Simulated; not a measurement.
# Thickness series of a NbN/SiC/Mo junction, part 4 of 7

Aim: the conductance of NbN/SiC/Mo junctions as the barrier thickens. The lower electrode is NbN rock salt(001), the upper one Mo bcc(001); the barrier is SiC zinc blende(001) (Si and Si faces). In the first transport cell, after relaxation, the nearest pair of electrode and barrier is Nb–Si at 2.75 Å, at a slant, at the lower face and Mo–Si at 2.65 Å, at a slant, at the upper one. All share a net of side 3.111 Å, which strains the lower electrode by -0.5 %, the upper one by -1.2 % and the barrier by +0.4 %, against typed lattice constants near PBE's. The first steps treat the bulk electrodes alone.

PBE DFT, plane waves, PAW files (the session's first sound run).

So far, transmission at the Fermi level (a spin, zone mean): step 5 (transmission over a wide range of energy) 0.00249. Also channels of the lower lead: step 5 1.93.

## (6) Conductance, atomic planes in the barrier 5, gap between the electrodes 8.28 Å

Level of this step: PBE DFT, plane waves, PAW files; ballistic transmission by layer matching between semi-infinite leads.

System of this step: NbN/SiC/Mo. The cell holds 40 atoms: 12 N, 12 Nb, 3 Si, 2 C and 11 Mo. Its edges and angles: a = 3.111 Å, b = 3.111 Å, c = 62.589 Å, α = 90.0°, β = 90.0°, γ = 90.0°. Regions: left electrode, 24 atoms (12 N and 12 Nb); barrier, 5 atoms (3 Si and 2 C); right electrode, 11 atoms (11 Mo). Vacuum lies along c.

The conductance needs T(E) within ten thermal energies of the Fermi level, on steps under 1.5 kT, and a finer mesh (26×26), since the current can rest on few wavevectors.

Input file input.yaml:

```yaml
crystal:
  lattice:
    - [3.111, 0.0, 0.0]
    - [0.0, 3.111, 0.0]
    - [0.0, 0.0, 62.5885719287]
  atoms:
    - { symbol: "N", position: [0.5, 0.5, 0.1118415037] }
    - { symbol: Nb, position: [0.0, 0.0, 0.1118415037] }
    - { symbol: "N", position: [0.0, 0.0, 0.1472570674] }
    - { symbol: Nb, position: [0.5, 0.5, 0.1472570674] }
    - { symbol: "N", position: [0.5, 0.5, 0.1826726311] }
    - { symbol: Nb, position: [0.0, 0.0, 0.1826726311] }
    - { symbol: "N", position: [0.0, 0.0, 0.2180881949] }
    - { symbol: Nb, position: [0.5, 0.5, 0.2180881949] }
    - { symbol: "N", position: [0.5, 0.5, 0.2535037586] }
    - { symbol: Nb, position: [0.0, 0.0, 0.2535037586] }
    - { symbol: "N", position: [0.0, 0.0, 0.2889193223] }
    - { symbol: Nb, position: [0.5, 0.5, 0.2889193223] }
    - { symbol: "N", position: [0.5, 0.5, 0.324334886] }
    - { symbol: Nb, position: [0.0, 0.0, 0.324334886] }
    - { symbol: "N", position: [0.0, 0.0, 0.3597504497] }
    - { symbol: Nb, position: [0.5, 0.5, 0.3597504497] }
    - { symbol: "N", position: [0.5, 0.5, 0.3951660134] }
    - { symbol: Nb, position: [0.0, 0.0, 0.3951660134] }
    - { symbol: "N", position: [0.0, 0.0, 0.4305815771] }
    - { symbol: Nb, position: [0.5, 0.5, 0.4305815771] }
    - { symbol: "N", position: [0.5, 0.5, 0.4659971408] }
    - { symbol: Nb, position: [0.0, 0.0, 0.4659971408] }
    - { symbol: "N", position: [0.0, 0.0, 0.5004832389] }
    - { symbol: Nb, position: [0.5, 0.5, 0.5033528541] }
    - { symbol: Si, position: [0.5, 0.0, 0.5395092578] }
    - { symbol: C, position: [0.0, 0.0, 0.5569811787] }
    - { symbol: Si, position: [0.0, 0.5, 0.5743205602] }
    - { symbol: C, position: [0.5, 0.5, 0.5917323809] }
    - { symbol: Si, position: [0.5, 0.0, 0.6105379037] }
    - { symbol: Mo, position: [0.0, 0.5, 0.634215917] }
    - { symbol: Mo, position: [0.5, 0.0, 0.6584010597] }
    - { symbol: Mo, position: [0.0, 0.5, 0.6839296638] }
    - { symbol: Mo, position: [0.5, 0.0, 0.7094582678] }
    - { symbol: Mo, position: [0.0, 0.5, 0.7349868719] }
    - { symbol: Mo, position: [0.5, 0.0, 0.760515476] }
    - { symbol: Mo, position: [0.0, 0.5, 0.78604408] }
    - { symbol: Mo, position: [0.5, 0.0, 0.8115726841] }
    - { symbol: Mo, position: [0.0, 0.5, 0.8371012882] }
    - { symbol: Mo, position: [0.5, 0.0, 0.8626298922] }
    - { symbol: Mo, position: [0.0, 0.5, 0.8881584963] }
kpoints:
  mp_grid: { grid: [10, 10, 1] }
scf:
  occupations: { method: fermi_dirac, width: 0.1 }
  max_iter: 150
hamiltonian:
  xc: pbe
output:
  transmission:
    kmesh: [26, 26]
    e_range: [-0.26, 0.27]
    de: 0.0375
    leads: [[10, 12], [34, 35]]
```

Launch:

```
$ dft run input.yaml --threads 4 --pin off --max-ram 12288MiB --backend cpu --events-out ev --progress --plain --runs-dir out
```

Numbers of over 12 decimals in the logs are rounded to 6 here.

The program printed:

```text
[...]
Crystal: 40 atoms, lattice volume = 605.752 Å³
Basis set: ecut = 420 eV, 11945 PW (Γ)
Bands: 235, of which v1, the nominal top of the filled ones, is band 195 counted from 1 (194 counted from 0)
Symmetry: 4 space group operations
[...]
k-points: 36 of 100
[...]
SCF iter   1: F=—  HF=-116180.584733 eV  |F-HF|=—  |Δ(HF+E_count)|=         —  Δρ=1.05e-2  dr2=4.25e1  ethr=1.77e-3  ⟨swp⟩=9.3  Hψ=40720  notcnv=0  defer=1
[...]
SCF iter  10: F=-116180.317185 eV  HF=-116180.317185 eV  |F-HF|=2.92e-8  |Δ(HF+E_count)|=   2.14e-8  Δρ=1.06e-6  dr2=3.89e-8  ethr=2.56e-11  ⟨swp⟩=2.7  Hψ=15882  notcnv=0
SCF 1 converged in 10 iterations: F = -116180.317185 eV  dr2 = 3.89e-8
[...]
transmission: 1078 of 10780 steps passed
transmission: 2156 of 10780 steps passed
[...]
transmission: 10780 of 10780 steps passed
SCF converged after 10 iterations
Free energy (F): -116180.317185 eV
[...]
Internal energy: -116179.610889 eV  (E = F + TS)
E sigma→0 (E₀):  -116179.964037 eV
Entropy (-TS):   -0.706297 eV (-17.657 meV/atom)
Fermi energy:    14.880133 eV
[...]
--- Band table (eV; the first three rows and the last of 36) ---
  k-point 0: bands = [... 191 lower, 13.7963, 13.9549, 13.9851, 14.1081, 14.1298, 14.2077, 14.2123, 14.2904, ... 36 higher]
  k-point 1: bands = [... 191 lower, 13.7300, 13.7524, 14.0864, 14.1069, 14.1482, 14.1756, 14.2079, 14.5215, ... 36 higher]
  k-point 2: bands = [... 191 lower, 13.9166, 14.0040, 14.0656, 14.1012, 14.1769, 14.2115, 14.2988, 14.5046, ... 36 higher]
  k-point 35: bands = [... 191 lower, 14.8017, 15.0850, 15.4032, 15.5189, 15.5712, 15.7910, 16.0106, 16.1059, ... 36 higher]
--- Transmission ---
  basis      : 89 plane waves across, 55 finite elements along
  points     : 196, standing for a mesh of 26 x 26
  filling    : by the input's occupations and mesh, since the crystals that have channels conduct as metals do. If one of these is a semiconductor, that mesh has misplaced its level
[...]
filled         : 8.2 meV over the level at which it is neutral
    channels       : 1.813609e0 a spin
    conductance    : 1.4649e15 S/m² at 300 K; may be off by some 0.0 % by where its bands' edges are placed, 4.9 % from the k-mesh, 0.1 % from the distance to neutral
    slowest decay  : 0.0017 /Å at (0.3846, 0.4231)
[...]
filled         : 19.6 meV under the level at which it is neutral
    channels       : 1.547337e0 a spin
[...]
slowest decay  : 0.0282 /Å at (0.1923, 0.5000)
  junction   : crystal 0 to crystal 1, 18.49 to 47.50 Å
    transmission   : 5.005044e-2 a spin
    conductance    : 4.0013e13 S/m² at 300 K (4.8825e13 on every other point, 4.0003e13 on every other energy)
    error estimate : 0.0 % from the energy spacing and 0.2 % from band edges of the leads and from resonances (wavevectors taken as independent; lower de), 20.4 % from the k-mesh, 23.0 % from the steps of its leads' Hamiltonians or their offsets (lay more layers), 3.0 % from the distance to neutral
    resistance     : 2.4251e-2 Ω µm² beyond half of each lead's own
```

It took 16 min on 4 threads of Arm Neoverse V1, shared host; peak memory 5.3 GiB; 50 min of CPU time.

Numbers from this step:

- free energy: -116180.3172 eV
- Fermi energy: 14.88 eV
- transmission at the Fermi level (a spin, zone mean): 0.05005
- channels of the lower lead: 1.814
- channels of the upper lead: 1.547
- potential step in the lower lead: 6.2 meV
- ballistic conductance of the lower lead: 1.46e15 S/m²
- ballistic conductance of the upper lead: 1.25e15 S/m²
- junction conductance: 4.00e13 S/m²
- error estimates by source, in the log's order: 0, 0.2, 20.4, 23, 3 %
- resistance-area product beyond the leads: 0.02425 Ω um²

One spin. The transmission, zone mean by energy, zero at the Fermi level:

| energy (eV) | transmission, zone mean |
| --- | --- |
| -0.260 | 0.0624 |
| -0.223 | 0.0556 |
| -0.185 | 0.0544 |
| -0.147 | 0.0518 |
| -0.110 | 0.0516 |
| -0.072 | 0.0448 |
| -0.035 | 0.0442 |
| 0.003 | 0.0501 |
| 0.040 | 0.0551 |
| 0.077 | 0.0546 |
| 0.115 | 0.0583 |
| 0.152 | 0.0672 |
| 0.190 | 0.0701 |
| 0.228 | 0.0690 |
| 0.265 | 0.0786 |

One spin. Open channels, zone mean against energy, zero at the Fermi level:

```csv
energy (eV),lower lead,upper lead
-0.260,1.78,1.53
-0.223,1.81,1.55
-0.185,1.86,1.61
-0.147,1.76,1.60
-0.110,1.81,1.62
-0.072,1.84,1.58
-0.035,1.87,1.52
0.003,1.81,1.55
0.040,1.76,1.57
0.077,1.80,1.56
0.115,1.84,1.63
0.152,1.97,1.69
0.190,2.01,1.81
0.228,1.97,1.83
0.265,1.96,1.99
```

Transmission over k1 and k2. At 0.0025 eV from the Fermi level.

Ten even steps from '_' (0.000) to '@' (0.469):
```
____..::______________________________________::..__
..::--______________..__________..______________--::
++**__%%____________..__________..____________%%__**
______________________%%______%%____________________
____________________________________________________
____________________==..______..==__________________
__________________==..--::__::--..==________________
________________::..--**==__==**--..::______________
________________....--++@@__@@++--....______________
____________..__....::::::..::::::....__..__________
______::**__..++--++::::......::::++--++..__**::____
______....______....::::------::::....______....____
________..__________::..--==--..::__________..______
______....______....::::------::::....______....____
______::**__..++--++::::......::::++--++..__**::____
____________..__....::::::..::::::....__..__________
________________....--++@@__@@++--....______________
________________::..--**==__==**--..::______________
__________________==..--::__::--..==________________
____________________==..______..==__________________
____________________________________________________
______________________%%______%%____________________
++**__%%____________..__________..____________%%__**
..::--______________..__________..______________--::
____..::______________________________________::..__
____..::______________________________________::..__
```
Columns: k1 (b1) from -0.5 to 0.462; rows upwards: k2 (b2) from -0.5 to 0.462.

G = 4.0e13 S/m² (1/G = 0.0250 Ω µm²). The largest error estimate is 23 %, from the leads' potential steps. In the worse lead the potential repeats within 24.7 meV, which the program lets pass, though it still puts 23 % of error on the junction's conductance through them. By hand, Landauer's formula with T at one energy: G = (e²/h) ΣT / A = 3.874e-5 S × 0.100 / 9.678 Å² = 4.0e13 S/m², with T summed over both spins. The printed value averages T over the Fermi window and is 1.00 times this.

## (7) Conductance, atomic planes in the barrier 7, gap between the electrodes 10.46 Å

System of this step: NbN/SiC/Mo. The cell holds 42 atoms: 12 N, 12 Nb, 4 Si, 3 C and 11 Mo. Its edges and angles: a = 3.111 Å, b = 3.111 Å, c = 64.771 Å, α = 90.0°, β = 90.0°, γ = 90.0°. Regions: left electrode, 24 atoms (12 N and 12 Nb); barrier, 7 atoms (4 Si and 3 C); right electrode, 11 atoms (11 Mo). Vacuum lies along c.

Barrier layers are added or taken out in the middle, and the relaxed faces stay.

Input file input.yaml:

```yaml
crystal:
  lattice:
    - [3.111, 0.0, 0.0]
    - [0.0, 3.111, 0.0]
    - [0.0, 0.0, 64.7713099085]
  atoms:
    - { symbol: "N", position: [0.5, 0.5, 0.1080725403] }
    - { symbol: Nb, position: [0.0, 0.0, 0.1080725403] }
    - { symbol: "N", position: [0.0, 0.0, 0.1422946297] }
    - { symbol: Nb, position: [0.5, 0.5, 0.1422946297] }
    - { symbol: "N", position: [0.5, 0.5, 0.176516719] }
    - { symbol: Nb, position: [0.0, 0.0, 0.176516719] }
    - { symbol: "N", position: [0.0, 0.0, 0.2107388084] }
    - { symbol: Nb, position: [0.5, 0.5, 0.2107388084] }
    - { symbol: "N", position: [0.5, 0.5, 0.2449608978] }
    - { symbol: Nb, position: [0.0, 0.0, 0.2449608978] }
    - { symbol: "N", position: [0.0, 0.0, 0.2791829872] }
    - { symbol: Nb, position: [0.5, 0.5, 0.2791829872] }
    - { symbol: "N", position: [0.5, 0.5, 0.3134050766] }
    - { symbol: Nb, position: [0.0, 0.0, 0.3134050766] }
    - { symbol: "N", position: [0.0, 0.0, 0.3476271659] }
    - { symbol: Nb, position: [0.5, 0.5, 0.3476271659] }
    - { symbol: "N", position: [0.5, 0.5, 0.3818492553] }
    - { symbol: Nb, position: [0.0, 0.0, 0.3818492553] }
    - { symbol: "N", position: [0.0, 0.0, 0.4160713447] }
    - { symbol: Nb, position: [0.5, 0.5, 0.4160713447] }
    - { symbol: "N", position: [0.5, 0.5, 0.4502934341] }
    - { symbol: Nb, position: [0.0, 0.0, 0.4502934341] }
    - { symbol: "N", position: [0.0, 0.0, 0.48361738] }
    - { symbol: Nb, position: [0.5, 0.5, 0.4863902916] }
    - { symbol: Si, position: [0.5, 0.0, 0.5213282553] }
    - { symbol: C, position: [0.0, 0.0, 0.5382113874] }
    - { symbol: Si, position: [0.0, 0.5, 0.5549664464] }
    - { symbol: C, position: [0.5, 0.5, 0.5718458337] }
    - { symbol: Si, position: [0.5, 0.0, 0.5886004496] }
    - { symbol: C, position: [0.0, 0.0, 0.6054906519] }
    - { symbol: Si, position: [0.0, 0.5, 0.6236624447] }
    - { symbol: Mo, position: [0.5, 0.0, 0.6465425291] }
    - { symbol: Mo, position: [0.0, 0.5, 0.6699126531] }
    - { symbol: Mo, position: [0.5, 0.0, 0.6945809649] }
    - { symbol: Mo, position: [0.0, 0.5, 0.7192492768] }
    - { symbol: Mo, position: [0.5, 0.0, 0.7439175886] }
    - { symbol: Mo, position: [0.0, 0.5, 0.7685859005] }
    - { symbol: Mo, position: [0.5, 0.0, 0.7932542123] }
    - { symbol: Mo, position: [0.0, 0.5, 0.8179225242] }
    - { symbol: Mo, position: [0.5, 0.0, 0.842590836] }
    - { symbol: Mo, position: [0.0, 0.5, 0.8672591479] }
    - { symbol: Mo, position: [0.5, 0.0, 0.8919274597] }
kpoints:
  mp_grid: { grid: [10, 10, 1] }
scf:
  occupations: { method: fermi_dirac, width: 0.1 }
  max_iter: 150
hamiltonian:
  xc: pbe
output:
  transmission:
    kmesh: [26, 26]
    e_range: [-0.26, 0.27]
    de: 0.0375
    leads: [[10, 12], [36, 37]]
```

The program printed:

```text
[...]
Crystal: 42 atoms, lattice volume = 626.878 Å³
Basis set: ecut = 420 eV, 12345 PW (Γ)
Bands: 241, of which v1, the nominal top of the filled ones, is band 199 counted from 1 (198 counted from 0)
Symmetry: 4 space group operations
[...]
k-points: 36 of 100
[...]
SCF iter   1: F=—  HF=-117067.730616 eV  |F-HF|=—  |Δ(HF+E_count)|=         —  Δρ=1.02e-2  dr2=4.13e1  ethr=1.77e-3  ⟨swp⟩=8.5  Hψ=39455  notcnv=0
[...]
SCF iter  10: F=-117067.465810 eV  HF=-117067.465810 eV  |F-HF|=2.61e-8  |Δ(HF+E_count)|=   1.56e-8  Δρ=7.92e-7  dr2=3.59e-8  ethr=2.51e-11  ⟨swp⟩=7.9  Hψ=22871  notcnv=0
SCF 1 converged in 10 iterations: F = -117067.465810 eV  dr2 = 3.59e-8
[...]
transmission: 1137 of 11368 steps passed
transmission: 2274 of 11368 steps passed
[...]
transmission: 11368 of 11368 steps passed
SCF converged after 10 iterations
Free energy (F): -117067.465810 eV
[...]
Internal energy: -117066.759123 eV  (E = F + TS)
E sigma→0 (E₀):  -117067.112466 eV
Entropy (-TS):   -0.706687 eV (-16.826 meV/atom)
Fermi energy:    14.728043 eV
[...]
--- Band table (eV; the first three rows and the last of 36) ---
  k-point 0: bands = [... 195 lower, 13.6471, 13.8023, 13.8279, 13.9603, 13.9822, 14.0554, 14.0602, 14.1380, ... 38 higher]
  k-point 1: bands = [... 195 lower, 13.5785, 13.6460, 13.9360, 13.9561, 13.9958, 14.0244, 14.0558, 14.3731, ... 38 higher]
  k-point 2: bands = [... 195 lower, 13.7661, 13.8512, 13.9135, 13.9493, 14.0248, 14.0595, 14.1485, 14.3533, ... 38 higher]
  k-point 35: bands = [... 195 lower, 14.6528, 14.9265, 15.2517, 15.3414, 15.3754, 15.6171, 15.8182, 15.9707, ... 38 higher]
--- Transmission ---
  basis      : 89 plane waves across, 58 finite elements along
  points     : 196, standing for a mesh of 26 x 26
[...]
filled         : 8.5 meV over the level at which it is neutral
    channels       : 1.813609e0 a spin
[...]
slowest decay  : 0.0015 /Å at (0.3846, 0.4231)
[...]
filled         : 19.7 meV under the level at which it is neutral
    channels       : 1.547337e0 a spin
[...]
slowest decay  : 0.0280 /Å at (0.5000, 0.1923)
  junction   : crystal 0 to crystal 1, 18.49 to 49.68 Å
    transmission   : 1.041587e-2 a spin
[...]
resistance     : 1.1267e-1 Ω µm² beyond half of each lead's own
```

Elapsed: 18 min, on 4 threads; peak memory 5.6 GiB.

Numbers from this step:

| Property | Result |
| --- | --- |
| free energy | -117067.4658 eV |
| Fermi energy | 14.73 eV |
| transmission at the Fermi level (a spin, zone mean) | 0.01042 |
| potential step in the lower lead | 5.9 meV |
| potential step in the upper lead | 24.4 meV |
| junction conductance | 8.82e12 S/m² |
| error estimates by source, in the log's order | 2, 1.8, 21.9, 26.6, 2 % |
| resistance-area product beyond the leads | 0.1127 Ω um² |

One spin. The transmission, zone mean by energy, zero at the Fermi level:

```csv
energy (eV),"transmission, zone mean"
-0.260,0.0198
-0.223,0.0165
-0.185,0.0155
-0.147,0.0156
-0.110,0.0143
-0.072,0.0106
-0.035,0.0102
0.003,0.0104
0.040,0.0139
0.077,0.0119
0.115,0.0128
0.152,0.0154
0.190,0.0161
0.228,0.0154
0.265,0.0168
```

One spin. The open channels, zone mean by energy, zero at the Fermi level:

```
energy (eV)  lower lead  upper lead
     -0.260        1.78        1.54
     -0.223        1.81        1.55
     -0.185        1.85        1.61
     -0.147        1.76        1.60
     -0.110        1.81        1.62
     -0.072        1.84        1.58
     -0.035        1.87        1.52
      0.003        1.81        1.55
      0.040        1.76        1.57
      0.077        1.80        1.56
      0.115        1.84        1.63
      0.152        1.97        1.69
      0.190        2.01        1.82
      0.228        1.97        1.83
      0.265        1.95        1.99
```

Transmission over k1 and k2. At 0.0025 eV from the Fermi level.

Ten even steps from '0' (0.000) to '9' (0.197):
```
00110000000000000000000110
12200000000000000000000022
23010000000000000000000103
00000000000000000000000000
00000000000000000000000000
00000000000000000000000000
00000000010000000100000000
00000000001220221000000000
00000000001390931000000000
00000001201111111021000000
00000003011111111103000000
00000000001111111000000000
00010000001122211000000100
00000000001111111000000000
00000003011111111103000000
00000001201111111021000000
00000000001390931000000000
00000000001220221000000000
00000000010000000100000000
00000000000000000000000000
00000000000000000000000000
00000000000000000000000000
23010000000000000000000103
12200000000000000000000022
00110000000000000000000110
00110000000000000000000110
```
Columns: k1 (b1) from -0.5 to 0.462; rows upwards: k2 (b2) from -0.5 to 0.462.

G = 8.8e12 S/m² (1/G = 0.113 Ω µm²), 0.22 times the step before of this kind. The largest error estimate is 27 %, from the leads' potential steps. In the worse lead the potential repeats within 24.4 meV, which the program lets pass, though it still puts 27 % of error on the junction's conductance through them.

[end of part 4 of 7]

[Logs are printed without paths, hosts, clocks, repeated set-up lines and the standing remarks that a program may print on its own settings, such as how far it seeks lower states.]

[Hosts, paths, dates, database ids (printed as entryN), source tags and the programs' standing remarks are cut or masked in the printed files.]
